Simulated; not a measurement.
WTe2/WTe2 (bilayer of trigonal-prismatic sheets, stacked parallel), computed twice by G0W0.

The cell holds 6 atoms: 2 W and 4 Te. Cell: a = 3.509 Å, b = 3.509 Å, c = 44.300 Å, α = 90.0°, β = 90.0°, γ = 120.0°. Regions: layer 1 (WTe2), 3 atoms (1 W and 2 Te); layer 2 (WTe2), 3 atoms (1 W and 2 Te). Vacuum lies along c.

```xyz
6
Lattice="3.5092 0.0000 0.0000 -1.7546 3.0391 0.0000 0.0000 0.0000 44.3000" Properties=species:S:1:pos:R:3
W     0.0000    2.0261   18.7029
Te    1.7546    1.0130   20.5265
Te    1.7546    1.0130   16.8810
W     0.0000    0.0000   25.5951
Te    0.0000    2.0261   27.4190
Te    0.0000    2.0261   23.7752
```

The structure was relaxed with PBE-D3(BJ). The runs that relaxed it are not among those shown. Spin-orbit coupling is left out unless a run names it.

The first (start PBE, 6×6×1 mesh, 696 empty bands, screening to 75 eV, PAW set soft_1 files; 8 threads of Intel Xeon at 2.80GHz (Skylake/Cascade Lake), shared host) gave, on its mesh: starting gap 1.11 eV, G0W0 gap 1.47 eV, mean of 1 + 4πα/V (set by the cell height) 5.01, 8.8 min.

**Question.** The second changes empty bands from 696 to 281 and screening cutoff (eV) from 75.0 to 41. What does it give?

It gave: starting gap 1.11 eV, G0W0 gap 1.42 eV, mean of 1 + 4πα/V (set by the cell height) 5.08, 91 s. The G0W0 gap moves by −0.05 eV, +0.00 eV from the start and −0.05 eV from the correction.

Limits: not at the basis limit; coarse mesh for a sheet; no spin-orbit coupling.

[Paths, hosts, dates, memory and timing lines, banners, echoed tables and standing remarks are left out of the program output.]

[Logs are printed without paths, hosts, clocks, repeated set-up lines and the standing remarks that a program may print on its own settings, such as how far it seeks lower states.]

[Runs of the session that timed out or met a known fault of the program may be left out.]

[Cells called generated may have been cut or substituted from an entry of the Crystallography Open Database or the Materials Project.]

[Hosts, paths, dates, database ids (printed as entryN), source tags and the programs' standing remarks are cut or masked in the printed files.]
